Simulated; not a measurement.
# The 1T-NiO2 bilayer (AA) under a gate, part 2 of 2

How does the 1T-NiO2 bilayer (AA) take up charge from its gate?

Plane-wave DFT, PBE-D3(BJ), built-in PAW.

So far. Step 8 (Gated layer, added electrons -11×10¹³ per cm², start …): Against the uncharged case this takes -8.49 V.

### Step 9. Gated layer, added electrons 2×10¹³ per cm²

Input file input.yaml:

```yaml
crystal:
  lattice:
    - [2.8122418883, 0.0, 0.0]
    - [-1.4061209441, 2.4354729168, 0.0]
    - [0.0, 0.0, 43.2537298277]
  atoms:
    - { symbol: O, position: [0.6666666667, 0.3333333333, 0.42655281] }
    - { symbol: Ni, position: [0.0, 0.0, 0.4484173622] }
    - { symbol: O, position: [0.3333333333, 0.6666666667, 0.4701984643] }
    - { symbol: O, position: [0.6666666667, 0.3333333333, 0.5298015357] }
    - { symbol: Ni, position: [0.0, 0.0, 0.5515826378] }
    - { symbol: O, position: [0.3333333333, 0.6666666667, 0.57344719] }
  periodic: [true, true, false]
  symmetry: { detect: true }
total_charge: -0.013698
kpoints:
  mp_grid: { grid: [66, 66, 1] }
  band_path:
    path: [[0, 0, 0], [0.5, 0, 0], [0.33333333, 0.33333333, 0], [0, 0, 0]]
    npoints: 16
hamiltonian:
  xc: pbe
  dispersion: d3bj
scf:
  occupations: { method: fermi_dirac, width: 0.02585 }
  convergence: { dr2_threshold: 1.0e-10 }
output:
  forces: true
  eigenvalues: true
  dos: { projected: true, e_range: [-3, 3], de: 0.01 }
  write_potential: true
  write_density: true
  volumetric_format: npy
  elf: true
external_charges:
  - { charge: 0, barrier: 10, axis: 3, height: 27.804, sigma: 0.25 }
  - { charge: 0.013698, axis: 3, height: 29.304, sigma: 0.42 }
```

Launch:

```bash
$ dft run input.yaml --threads 4 --pin off --max-ram 12288MiB --backend cpu --events-out ev --progress --plain --runs-dir out
```

Wall time 2.6 min (4 threads of Intel Xeon Gold 6455B (Sapphire Rapids), shared host); peak memory 2.8 GiB.

The density of states has structure finer than the step of the table below, so its rows give means over 0.1 eV, whole bins alone (the curve runs from -3 to 1.99 eV). Peaks (eV: height): -2.52: 17.7, -2.41: 16.5, -1.84: 12.1, -1.71: 14.2, -1.24: 10.6, 0.40: 13.3, 0.62: 18.2.

Density of states against energy, zero at the Fermi level; means over each step:

```
energy (eV)  density of states (states/eV a cell)
       -2.9                                  2.40
       -2.8                                  4.30
       -2.7                                  6.81
       -2.6                                  9.98
       -2.5                                  14.4
       -2.4                                  12.7
       -2.3                                  7.79
       -2.2                                  8.11
       -2.1                                  8.67
       -2.0                                  9.45
       -1.9                                  8.99
       -1.8                                  8.89
       -1.7                                  10.6
       -1.6                                  9.06
       -1.5                                  7.92
       -1.4                                  4.24
       -1.3                                  6.02
       -1.2                                  2.40
       -1.1                                  1.34
       -1.0                                  1.80
       -0.9                                     0
       -0.8                                     0
       -0.7                                     0
       -0.6                                     0
       -0.5                                     0
       -0.4                                     0
       -0.3                                     0
       -0.2                                     0
       -0.1                                     0
        0.0                                 0.368
        0.1                                  2.14
        0.2                                  3.06
        0.3                                  4.02
        0.4                                  10.1
        0.5                                  9.91
        0.6                                  12.0
        0.7                                  7.27
        0.8                                  5.57
        0.9                                  6.40
        1.0                                  8.50
        1.1                                  7.00
        1.2                                  3.20
        1.3                                 0.689
        1.4                                     0
```

Against the uncharged case this takes +1.93 V.

### Step 10. Gated layer, added electrons 6×10¹³ per cm²

Edit input.yaml of step 9 so:

```diff
@@ -14,3 +14,3 @@
   symmetry: { detect: true }
-total_charge: -0.013698
+total_charge: -0.041095
 kpoints:
@@ -36,2 +36,2 @@
   - { charge: 0, barrier: 10, axis: 3, height: 27.804, sigma: 0.25 }
-  - { charge: 0.013698, axis: 3, height: 29.304, sigma: 0.42 }
+  - { charge: 0.041095, axis: 3, height: 29.304, sigma: 0.42 }
```

Elapsed: 2.1 min, on 4 threads; peak memory 2.8 GiB.

Against the uncharged case this takes +4.79 V.

### Step 11. The series together

This step: plane-wave DFT, PBE-D3(BJ), built-in PAW; charging by gates.

The potential behind each gate is read from every run and counted from the uncharged case.

Voltage on the gate against the layer's Fermi level, from the uncharged case. Table of gate voltage by added electrons:

```
added electrons (10¹³ per cm²)  gate voltage (V)
                        -11.00             -8.49
                         -7.00             -5.59
                         -4.00             -3.41
                         -2.00             -1.94
                         -1.00             -1.20
                          0.00                 0
                          2.00              1.93
                          6.00              4.79
```

Charge step over voltage step between neighbouring densities. Table of total capacitance by added electrons:

```
added electrons (10¹³ per cm²)  total capacitance (µF/cm²)
                         -9.00                        2.21
                         -5.50                        2.21
                         -3.00                        2.19
                         -1.50                        2.15
                         -0.50                        1.34
                          1.00                        1.66
                          4.00                        2.24
```

Work function of the face away from the gate. The work function of the far face by added electrons:

```
added electrons (1e13 /cm²)  work function of the far face (eV)
                     -11.00                                7.77
                      -7.00                                7.79
                      -4.00                                7.82
                      -2.00                                7.84
                      -1.00                                7.84
                       0.00                                7.42
                       2.00                                7.01
                       6.00                                7.06
```

By hand: 10¹³ electrons per cm² are 0.001 e/Å², which by Gauss's law end a field of 0.181 V/Å. At 11×10¹³ holes per cm² the field towards a gate is 1.990 V/Å, which over the 4.5 Å from the outer atoms would drop 8.96 V; the run needs 8.49 V.

### Step 12. Varying the input

This step: plane-wave DFT, PBE-D3(BJ), built-in PAW.

A run with a changed input: it repeats the earlier run at -1 × 10¹³ added electrons per cm² with scf.occupations.method from fermi_dirac to methfessel_paxton, scf.occupations.width from 0.02585 to 0.005, kpoints.mp_grid.shift to [0.5, 0.5, 0.0] and kpoints.mp_grid.grid from [66, 66, 1] to [44, 44, 1].

input.yaml, the sections that differ from step 10:

```yaml
total_charge: 0.006849
kpoints:
  mp_grid: { grid: [44, 44, 1], shift: [0.5, 0.5, 0.0] }
scf:
  occupations: { method: methfessel_paxton, width: 0.005 }
  convergence: { dr2_threshold: 1.0e-10 }
output:
  forces: true
  eigenvalues: true
  write_potential: true
  write_density: true
  volumetric_format: npy
external_charges:
  - { charge: 0, barrier: 10, axis: 3, height: 27.804, sigma: 0.25 }
  - { charge: -0.006849, axis: 3, height: 29.304, sigma: 0.42 }
# crystal, hamiltonian: as in step 10
```

Wall time 2.6 min (4 threads); peak memory 3.4 GiB; 10 min of CPU time.

```
                                                                                quantity  this run  earlier run  difference
potential beyond the upper barrier and gate, less the barrier, from the Fermi level (eV)     8.680        8.606       0.074
```

It moves by +0.074 eV.

The change shows in the results, which are not taken further.

### Step 13. Varying the input

Another changed input: it repeats the earlier run at -1 × 10¹³ added electrons per cm² with accuracy to high, scf.algorithm to density_mixing and scf.lower_state_search to off.

Edit input.yaml of step 12 so:

```diff
@@ -16,3 +16,3 @@
 kpoints:
-  mp_grid: { grid: [44, 44, 1], shift: [0.5, 0.5, 0.0] }
+  mp_grid: { grid: [66, 66, 1] }
 hamiltonian:
@@ -21,4 +21,6 @@
 scf:
-  occupations: { method: methfessel_paxton, width: 0.005 }
+  occupations: { method: fermi_dirac, width: 0.02585 }
   convergence: { dr2_threshold: 1.0e-10 }
+  algorithm: density_mixing
+  lower_state_search: "off"
 output:
@@ -32 +34,2 @@
   - { charge: -0.006849, axis: 3, height: 29.304, sigma: 0.42 }
+accuracy: high
```

Run time: 2.5 min. Hardware: 4 threads; peak memory 2.8 GiB.

Numbers from this step:

```
energy at zero smearing                                                             : -13944.2151 eV
potential beyond the upper barrier and gate, less the barrier, from the Fermi level : 8.606 eV
```

```
                                                                                quantity  this run  earlier run  difference
potential beyond the upper barrier and gate, less the barrier, from the Fermi level (eV)     8.606        8.606      1.3e-4
```

Nothing in the table moves by 0.01 in its unit. The run took 21 SCF cycles against 20.

### Step 14. Summary of results

- gap with uncharged gates: 1.04 eV
- gate voltage at 11×10¹³ holes per cm²: -8.49 V
- gate voltage at 6×10¹³ electrons per cm²: +4.79 V
- total capacitance near 9×10¹³ holes per cm²: 2.21 µF/cm²

**Reading.** Putting 11×10¹³ holes per cm² on the layer takes -8.49 V on the gate; how far the Fermi level moves against the bands is taken for single layers without spin and with an even electron count alone. Between the first holes and the first electrons the voltage runs over 3.13 V: the drop across the plates for that charge, plus the way of the Fermi level through the region of the 1.04 eV gap. The zero of the voltage lies where the smearing puts the uncharged Fermi level. Plates 4.5 Å apart would give 1.97 µF/cm² in vacuum; the computed total runs from 1.3 to 2.24 µF/cm². A value over that of the plates means that the screening charge has its centre outside the outer atoms; a low density of states works the other way. Few carriers sample few k-points, so the slopes at the lowest densities depend on the mesh and on the temperature. The gates are charged sheets behind model barriers, not atoms. The main runs have no spin polarisation; a magnetic state could lie lower and would change these results.

[Logs are printed without paths, hosts, clocks, repeated set-up lines and the standing remarks that a program may print on its own settings, such as how far it seeks lower states.]

[Hosts, paths, dates, database ids (printed as entryN), source tags and the programs' standing remarks are cut or masked in the printed files.]

[Maps of the electrostatic potential energy from the program leave out the sawtooth potential of an applied field or a dipole correction, so their vacuum need not be flat; planar profiles and work functions include it.]

[The density of states shown here was stored with 400 of the rows of the run's finer table, so its peaks can read low, often by over a quarter, or be missed, and its means over a window can be off by a tenth or more.]
